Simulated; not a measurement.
# Mo2CO2 monolayer: a soft mode frozen in, part 2 of 3

Aim: this structure of Mo2CO2 monolayer is to be tested for unstable modes, and one is followed downhill.

DFT LDA, scalar-relativistic, plane waves, PAW.

So far, highest frequency on the path or at a solved wavevector (cm⁻¹): step 2 (the dispersion) 780. Also lowest frequency on the path (cm⁻¹): step 2 -158.

## 6. Relaxing from the distorted cell

Starting from the lowest point found, all atoms and the cell are let go, so that strain and other modes of the same symmetry can join in.

File input.yaml:

```yaml
crystal:
  lattice:
    - [3.0473603928, 0.0, 0.0]
    - [0.0, 5.2781830292, 0.0]
    - [0.0, 0.0, 32.6]
  atoms:
    - { symbol: C, position: [-0.0262522281, 0.0, 0.3067484663] }
    - { symbol: C, position: [0.5262522281, 0.5, 0.3067484663] }
    - { symbol: Mo, position: [0.024544292, 0.3333333333, 0.3407459856] }
    - { symbol: Mo, position: [0.475455708, 0.8333333333, 0.3407459856] }
    - { symbol: Mo, position: [0.475455708, 0.1666666667, 0.2727509469] }
    - { symbol: Mo, position: [1.024544292, 0.6666666667, 0.2727509469] }
    - { symbol: O, position: [0.5108212546, 0.1666666667, 0.3742147815] }
    - { symbol: O, position: [0.9891787454, 0.6666666667, 0.3742147815] }
    - { symbol: O, position: [-0.0108212546, 0.3333333333, 0.239282151] }
    - { symbol: O, position: [0.5108212546, 0.8333333333, 0.239282151] }
  periodic: [true, true, false]
kpoints:
  mp_grid: { grid: [12, 8, 1] }
hamiltonian:
  xc: lda
scf:
  occupations: { method: methfessel_paxton, width: 0.15 }
output:
  forces: true
  stress: true
  eigenvalues: true
  write_density: true
  write_potential: true
  elf: true
  volumetric_format: npy
relax:
  adjacent_minimum: "off"
  f_tol: 0.002
  max_steps: 120
  cell: { stress_2d_tol: 0.005 }
```

On the command line:

```bash
$ dft run input.yaml --threads 8 --pin off --max-ram 14336MiB --backend cpu --events-out ev --progress --plain --runs-dir out
```

Numbers of over 12 decimals in the logs are rounded to 6 here.

Log:

```text
[...]
Crystal: 10 atoms, lattice volume = 524.356 Å³
Basis set: ecut = 420 eV, 10235 PW (Γ)
Bands: 54, of which v1, the nominal top of the filled ones, is band 44 counted from 1 (43 counted from 0)
Symmetry: 4 space group operations
[...]
k-points: 35 of 96
[...]
SCF iter   1: F=—  HF=-22077.900037 eV  |F-HF|=—  |Δ(HF+E_count)|=         —  Δρ=5.77e-3  dr2=9.92e-2  ethr=1.77e-3  ⟨swp⟩=11.9  Hψ=13331  notcnv=0
[...]
SCF iter   7: F=-22077.877263 eV  HF=-22077.877263 eV  |F-HF|=3.33e-8  |Δ(HF+E_count)|=   2.86e-7  S|Δr|=    0.00e0  Δρ=1.86e-6  dr2=9.63e-9  ethr=1.14e-10  ⟨swp⟩=27.4  Hψ=25404  notcnv=0
SCF 1 converged in 7 iterations: F = -22077.877263 eV  dr2 = 9.63e-9
[...]
relax step   1: F+E_penalty+E_count = -22077.87726301 eV  Δ(F+E_penalty+E_count) = +0.000e0 eV  max|allowed force component| = 1.430e-1 eV/Å  Δτ_max = 0.0000 Å  P = +0.119 N/m  Ω = 524.356 Å³  fix = [c, alpha, beta]  reactions: c +0.000 N/m; alpha +0.000 N/m/rad  (7 SCF iters, dr2 threshold 1.00e-7 eV, accepted)
Crystal: 10 atoms, lattice volume = 524.971 Å³
Basis set: ecut = 420 eV, 10243 PW (Γ)
[...]
iter 1 solved again at ethr=4.88e-6 eV; its pass at ethr=3.10e-3 eV (dr2=4.30e-3 eV) is discarded
[...]
SCF iter   5: F=-22077.890714 eV  HF=-22077.890714 eV  |F-HF|=7.25e-8  |Δ(HF+E_count)|=   1.03e-6  S|Δr|=    0.00e0  Δρ=5.25e-6  dr2=1.04e-7  ethr=1.14e-9  ⟨swp⟩=24.1  Hψ=26635  notcnv=0
SCF 2 converged in 5 iterations: F = -22077.890714 eV  dr2 = 1.04e-7
relax step   2: F+E_penalty+E_count = -22077.89071389 eV  Δ(F+E_penalty+E_count) = -1.345e-2 eV  max|allowed force component| = 1.128e-1 eV/Å  Δτ_max = 0.0108 Å  P = -0.061 N/m  Ω = 524.971 Å³  energy of the carried Pulay correction = -5.606e-4 eV  fix = [c, alpha, beta]  reactions: c +0.000 N/m; alpha +0.000 N/m/rad  (5 SCF iters, dr2 threshold 1.00e-6 eV, accepted)
Crystal: 10 atoms, lattice volume = 524.273 Å³
Basis set: ecut = 420 eV, 10227 PW (Γ)
[...]
SCF iter   6: F=-22077.927868 eV  HF=-22077.927868 eV  |F-HF|=4.85e-7  |Δ(HF+E_count)|=   4.19e-7  S|Δr|=    0.00e0  Δρ=1.24e-5  dr2=2.77e-7  ethr=1.14e-9  ⟨swp⟩=23.2  Hψ=28776  notcnv=0
SCF 3 converged in 6 iterations: F = -22077.927868 eV  dr2 = 2.77e-7
relax step   3: F+E_penalty+E_count = -22077.92786812 eV  Δ(F+E_penalty+E_count) = -3.715e-2 eV  max|allowed force component| = 2.012e-1 eV/Å  Δτ_max = 0.0844 Å  P = -0.215 N/m  Ω = 524.273 Å³  energy of the carried Pulay correction = +7.510e-5 eV  fix = [c, alpha, beta]  reactions: c +0.000 N/m; alpha -0.000 N/m/rad  (6 SCF iters, dr2 threshold 1.00e-6 eV, accepted)
[... from here on, the SCF cycles and remarks between the steps are left out ...]
relax step   4: F+E_penalty+E_count = -22077.93283115 eV  Δ(F+E_penalty+E_count) = -4.963e-3 eV  max|allowed force component| = 1.878e-1 eV/Å  Δτ_max = 0.0461 Å  P = +0.103 N/m  Ω = 524.617 Å³  energy of the carried Pulay correction = -2.385e-4 eV  fix = [c, alpha, beta]  reactions: c +0.000 N/m; alpha +0.000 N/m/rad  (6 SCF iters, dr2 threshold 1.00e-6 eV, accepted)
relax step   5: F+E_penalty+E_count = -22077.94432282 eV  Δ(F+E_penalty+E_count) = -1.149e-2 eV  max|allowed force component| = 1.167e-1 eV/Å  Δτ_max = 0.0169 Å  P = -0.544 N/m  Ω = 525.267 Å³  energy of the carried Pulay correction = -8.302e-4 eV  fix = [c, alpha, beta]  reactions: c -0.000 N/m; alpha +0.000 N/m/rad  (5 SCF iters, dr2 threshold 1.00e-6 eV, accepted)
relax step   6: F+E_penalty+E_count = -22077.94460951 eV  Δ(F+E_penalty+E_count) = -2.867e-4 eV  max|allowed force component| = 9.031e-2 eV/Å  Δτ_max = 0.0074 Å  P = -0.515 N/m  Ω = 525.419 Å³  energy of the carried Pulay correction = -9.684e-4 eV  fix = [c, alpha, beta]  reactions: c +0.000 N/m; alpha +0.000 N/m/rad  (4 SCF iters, dr2 threshold 1.00e-6 eV, accepted)
relax step   7: F+E_penalty+E_count = -22077.94893760 eV  Δ(F+E_penalty+E_count) = -4.328e-3 eV  max|allowed force component| = 5.731e-2 eV/Å  Δτ_max = 0.0190 Å  P = +0.091 N/m  Ω = 523.342 Å³  energy of the carried Pulay correction = +9.245e-4 eV  fix = [c, alpha, beta]  reactions: c +0.000 N/m; alpha -0.000 N/m/rad  (5 SCF iters, dr2 threshold 5.63e-7 eV, accepted)
relax step   8: F+E_penalty+E_count = -22077.94919451 eV  Δ(F+E_penalty+E_count) = -2.569e-4 eV  max|allowed force component| = 4.142e-2 eV/Å  Δτ_max = 0.0114 Å  P = -0.077 N/m  Ω = 524.129 Å³  energy of the carried Pulay correction = +2.061e-4 eV  fix = [c, alpha, beta]  reactions: c +0.000 N/m; alpha +0.000 N/m/rad  (5 SCF iters, dr2 threshold 2.05e-7 eV, accepted)
relax step   9: F+E_penalty+E_count = -22077.94999382 eV  Δ(F+E_penalty+E_count) = -7.993e-4 eV  max|allowed force component| = 3.111e-2 eV/Å  Δτ_max = 0.0064 Å  P = +0.027 N/m  Ω = 523.849 Å³  energy of the carried Pulay correction = +4.619e-4 eV  fix = [c, alpha, beta]  reactions: c +0.000 N/m; alpha -0.000 N/m/rad  (5 SCF iters, dr2 threshold 1.07e-7 eV, accepted)
relax step  10: F+E_penalty+E_count = -22077.95006790 eV  Δ(F+E_penalty+E_count) = -7.409e-5 eV  max|allowed force component| = 5.195e-3 eV/Å  Δτ_max = 0.0014 Å  P = -0.018 N/m  Ω = 523.836 Å³  energy of the carried Pulay correction = +4.739e-4 eV  fix = [c, alpha, beta]  reactions: c +0.000 N/m; alpha +0.000 N/m/rad  (5 SCF iters, dr2 threshold 6.05e-8 eV, accepted)
relax step  11: F+E_penalty+E_count = -22077.94995212 eV  Δ(F+E_penalty+E_count) = +1.158e-4 eV  max|allowed force component| = 4.522e-3 eV/Å  Δτ_max = 0.0007 Å  P = -0.036 N/m  Ω = 523.963 Å³  energy of the carried Pulay correction = +3.581e-4 eV  fix = [c, alpha, beta]  (5 SCF iters, dr2 threshold 1.69e-9 eV, rejected (line search))
relax step  12: F+E_penalty+E_count = -22077.95006215 eV  Δ(F+E_penalty+E_count) = +5.753e-6 eV  max|allowed force component| = 1.566e-3 eV/Å  Δτ_max = 0.0004 Å  P = +0.001 N/m  Ω = 523.851 Å³  energy of the carried Pulay correction = +4.601e-4 eV  fix = [c, alpha, beta]  reactions: c -0.000 N/m; alpha -0.000 N/m/rad  (8 SCF iters, accepted)
relax step  13: F+E_penalty+E_count = -22077.95005515 eV  Δ(F+E_penalty+E_count) = +6.999e-6 eV  max|allowed force component| = 3.553e-4 eV/Å  Δτ_max = 0.0001 Å  P = -0.001 N/m  Ω = 523.859 Å³  energy of the carried Pulay correction = +4.524e-4 eV  fix = [c, alpha, beta]  reactions: c +0.000 N/m; alpha +0.000 N/m/rad  (5 SCF iters, dr2 threshold 7.19e-11 eV, accepted)
relax step  14: F+E_penalty+E_count = -22077.95513768 eV  Δ(F+E_penalty+E_count) = -5.083e-3 eV  max|allowed force component| = 7.838e-4 eV/Å  Δτ_max = 0.0000 Å  P = +0.050 N/m  Ω = 523.859 Å³  fix = [c, alpha, beta]  reactions: c -0.000 N/m; alpha +0.000 N/m/rad  stress off target by 2.32e-1 N/m on what of the cell is left free  SCF on the basis re-selected at this cell (its energy is not comparable with the rows above)  (11 SCF iters)
relax step  15: F+E_penalty+E_count = -22077.95516735 eV  Δ(F+E_penalty+E_count) = -2.967e-5 eV  max|allowed force component| = 8.882e-3 eV/Å  Δτ_max = 0.0012 Å  P = -0.024 N/m  Ω = 524.064 Å³  energy of the carried Pulay correction = -1.924e-4 eV  fix = [c, alpha, beta]  reactions: c -0.000 N/m; alpha +0.000 N/m/rad  (4 SCF iters, dr2 threshold 6.50e-8 eV, accepted)
relax step  16: F+E_penalty+E_count = -22077.95520516 eV  Δ(F+E_penalty+E_count) = -3.782e-5 eV  max|allowed force component| = 2.160e-3 eV/Å  Δτ_max = 0.0011 Å  P = +0.003 N/m  Ω = 524.087 Å³  energy of the carried Pulay correction = -2.160e-4 eV  fix = [c, alpha, beta]  reactions: c -0.000 N/m; alpha +0.000 N/m/rad  (5 SCF iters, dr2 threshold 1.11e-8 eV, accepted)
relax step  17: F+E_penalty+E_count = -22077.95519195 eV  Δ(F+E_penalty+E_count) = +1.322e-5 eV  max|allowed force component| = 1.723e-4 eV/Å  Δτ_max = 0.0001 Å  P = +0.001 N/m  Ω = 524.102 Å³  energy of the carried Pulay correction = -2.300e-4 eV  fix = [c, alpha, beta]  reactions: c -0.000 N/m; alpha -0.000 N/m/rad  (5 SCF iters, dr2 threshold 2.92e-10 eV, accepted)
relax step  18: F+E_penalty+E_count = -22077.95558652 eV  Δ(F+E_penalty+E_count) = -3.946e-4 eV  max|allowed force component| = 1.796e-4 eV/Å  Δτ_max = 0.0000 Å  P = +0.004 N/m  Ω = 524.102 Å³  fix = [c, alpha, beta]  reactions: c +0.000 N/m; alpha +0.000 N/m/rad  stress off target by 1.24e-2 N/m on what of the cell is left free  SCF on the basis re-selected at this cell (its energy is not comparable with the rows above)  (7 SCF iters)
relax step  19: F+E_penalty+E_count = -22077.95556704 eV  Δ(F+E_penalty+E_count) = +1.948e-5 eV  max|allowed force component| = 5.163e-4 eV/Å  Δτ_max = 0.0001 Å  P = -0.001 N/m  Ω = 524.124 Å³  energy of the carried Pulay correction = -2.005e-5 eV  fix = [c, alpha, beta]  reactions: c -0.000 N/m; alpha +0.000 N/m/rad  (5 SCF iters, dr2 threshold 1.87e-10 eV, accepted)
[...]
SCF iter   7: F=-22077.955567 eV  HF=-22077.955567 eV  |F-HF|=2.00e-10  |Δ(HF+E_count)|=  1.20e-10  S|Δr|=    0.00e0  Δρ=4.64e-9  dr2=9.98e-14  ethr=1.00e-12  ⟨swp⟩=9.6  Hψ=13054  notcnv=0
SCF 20 converged in 7 iterations: F = -22077.955567 eV  dr2 = 9.98e-14
relax step  20: F+E_penalty+E_count = -22077.95556730 eV  Δ(F+E_penalty+E_count) = -2.609e-7 eV  max|allowed force component| = 5.162e-4 eV/Å  Δτ_max = 0.0000 Å  P = -0.001 N/m  Ω = 524.124 Å³  fix = [c, alpha, beta]  reactions: c +0.000 N/m; alpha +0.000 N/m/rad  stress off target by 1.78e-3 N/m on what of the cell is left free  SCF on the basis re-selected at this cell (its energy is not comparable with the rows above)  (7 SCF iters)
[...]
WARN: The output density's exchange-correlation potential varies sharply where the density is thin. Do not read a vacuum level from v_tot or v_xc, or from such a field of the output density. On a cell that repeats whose density bears no net charge and no dipole along the vacuum's axis use v_es (v_loc + v_h of the components); under efield.dipole_correction with no amplitude use v_es + v_field, which holds any externa [...]
SCF converged after 7 iterations
[...]
Free energy (F): -22077.955567 eV
[...]
Internal energy: -22077.957780 eV  (E = F + TS)
E sigma→0 (E₀):  -22077.956121 eV
Entropy (-TS):   0.002213 eV (0.221 meV/atom)
Fermi energy:    -6.396374 eV
[...]
--- Forces (eV/Å), atoms counted from 1 ---
  atom   1  C      0.00003296     0.00000000    -0.00000000
  atom   2  C     -0.00003296     0.00000000     0.00000000
  atom   3  Mo     0.00045594     0.00010398    -0.00051617
  atom   4  Mo    -0.00045594     0.00010398    -0.00051617
  atom   5  Mo    -0.00045594    -0.00010398     0.00051617
  atom   6  Mo     0.00045594    -0.00010398     0.00051617
  atom   7  O      0.00007514    -0.00008310     0.00027952
  atom   8  O     -0.00007514    -0.00008310     0.00027952
  atom   9  O     -0.00007514     0.00008310    -0.00027952
  atom  10  O      0.00007514     0.00008310    -0.00027952
  max |Σ_I F_I| component: 5.42e-20 eV/Å
--- 2D stress c σ (N/m, compression-positive) ---
       -0.000378      -0.000000      -0.000000
       -0.000000      -0.001778      -0.000000
       -0.000000      -0.000000      -0.000000
  P = ½ c Tr σ = -0.0011 N/m
--- Band table (eV; the first three rows and the last of 35) ---
  k-point 0: bands = [... 40 lower, -8.5399, -8.4713, -8.2884, -7.3485, -6.5419, -6.0333, -5.7885, -5.3545, ... 6 higher]
  k-point 1: bands = [... 40 lower, -8.6098, -8.0915, -8.0350, -7.3932, -6.5587, -5.8932, -5.7184, -5.4595, ... 6 higher]
  k-point 2: bands = [... 40 lower, -8.5469, -8.0674, -7.7138, -7.4011, -6.4467, -5.6827, -5.5889, -5.5697, ... 6 higher]
  k-point 34: bands = [... 40 lower, -8.5204, -8.5204, -6.2209, -6.2209, -5.7966, -5.7966, -5.2392, -5.2392, ... 6 higher]
--- Relaxed structure (17 steps of the walk, 16 accepted, 3 SCFs on fresh bases) ---
  F+E_penalty+E_count = -22077.95556730 eV   max|allowed force component| = 5.162e-4 eV/Å   (the final SCF, on the basis selected at the relaxed cell)
  cell:  # Å, volume = 524.1237 Å³
    - [3.145870, 0.0, 0.0]
    - [0.0, 5.110642, 0]
    - [0.0, 0, 32.6]
  atoms:
    - { symbol: C, position: [-0.041809, 0, 0.306748] }
    - { symbol: C, position: [0.541809, 0.5, 0.306748] }
    - { symbol: Mo, position: [0.046320, 0.339627, 0.341336] }
    - { symbol: Mo, position: [0.453680, 0.839627, 0.341336] }
    - { symbol: Mo, position: [0.453680, 0.160373, 0.272161] }
    - { symbol: Mo, position: [1.046320, 0.660373, 0.272161] }
    - { symbol: O, position: [0.526449, 0.171347, 0.374090] }
    - { symbol: O, position: [0.973551, 0.671347, 0.374090] }
    - { symbol: O, position: [-0.026449, 0.328653, 0.239407] }
    - { symbol: O, position: [0.526449, 0.828653, 0.239407] }
```

Elapsed: 4 min, on 8 threads of Arm Neoverse V2, shared host; peak memory 2 GiB.

Step by step:

```
step  energy less that of the first step (eV)  largest force component (eV/Å)  volume (Å³)
   1                                   0.0000                          0.1430       524.36
   2                                  -0.0135                          0.1128       524.97
   3                                  -0.0506                          0.2012       524.27
   4                                  -0.0556                          0.1878       524.62
   5                                  -0.0671                          0.1167       525.27
   6                                  -0.0673                          0.0903       525.42
   7                                  -0.0717                          0.0573       523.34
   8                                  -0.0719                          0.0414       524.13
   9                                  -0.0727                          0.0311       523.85
  10                                  -0.0728                          0.0052       523.84
  11                                  -0.0727                          0.0045       523.96
  12                                  -0.0728                          0.0016       523.85
  13                                  -0.0728                          0.0004       523.86
 14*                                  -0.0779                          0.0008       523.86
  15                                  -0.0779                          0.0089       524.06
  16                                  -0.0779                          0.0022       524.09
  17                                  -0.0779                          0.0002       524.10
 18*                                  -0.0783                          0.0002       524.10
  19                                  -0.0783                          0.0005       524.12
 20*                                  -0.0783                          0.0005       524.12
```

Relaxation steps marked * repeat the geometry before them on a plane-wave basis chosen anew for their cell, so energy and pressure can jump there. Relaxation step 11 was tried and not accepted.

Forces are held to the 4 operations that the run works with; a distortion that breaks them can't arise in this run.

| cell as run | before | after | change |
| --- | --- | --- | --- |
| a (Å) | 3.047 | 3.146 | +3.2 % |
| b (Å) | 5.278 | 5.111 | -3.2 % |

The atoms that moved most (Å, along periodic axes as changes of fractional coordinates times the final cell, across vacuum about the mean position):

| atom | dx | dy | dz | length |
| --- | --- | --- | --- | --- |
| Mo6 | 0.069 | -0.032 | -0.019 | 0.078 |
| Mo4 | -0.069 | 0.032 | 0.019 | 0.078 |
| Mo5 | -0.069 | -0.032 | -0.019 | 0.078 |
| Mo3 | 0.069 | 0.032 | 0.019 | 0.078 |
| O8 | -0.049 | 0.024 | -0.004 | 0.055 |
| O10 | 0.049 | -0.024 | 0.004 | 0.055 |
| O9 | -0.049 | -0.024 | 0.004 | 0.055 |
| O7 | 0.049 | 0.024 | -0.004 | 0.055 |

Final coordinates:

```cif
data_structure
_symmetry_space_group_name_H-M 'P 1'
_symmetry_Int_Tables_number 1
_cell_length_a 3.1459
_cell_length_b 5.1106
_cell_length_c 32.6000
_cell_angle_alpha 90.000
_cell_angle_beta 90.000
_cell_angle_gamma 90.000
_cell_volume 524.12
loop_
_atom_site_label
_atom_site_type_symbol
_atom_site_fract_x
_atom_site_fract_y
_atom_site_fract_z
_atom_site_occupancy
C1 C 0.95819 0.00000 0.30675 1
C2 C 0.54181 0.50000 0.30675 1
Mo3 Mo 0.04632 0.33963 0.34134 1
Mo4 Mo 0.45368 0.83963 0.34134 1
Mo5 Mo 0.45368 0.16037 0.27216 1
Mo6 Mo 0.04632 0.66037 0.27216 1
O7 O 0.52645 0.17135 0.37409 1
O8 O 0.97355 0.67135 0.37409 1
O9 O 0.97355 0.32865 0.23941 1
O10 O 0.52645 0.82865 0.23941 1
```

[end of part 2 of 3]

[Logs are printed without paths, hosts, clocks, repeated set-up lines and the standing remarks that a program may print on its own settings, such as how far it seeks lower states.]

[Hosts, paths, dates, database ids (printed as entryN), source tags and the programs' standing remarks are cut or masked in the printed files.]
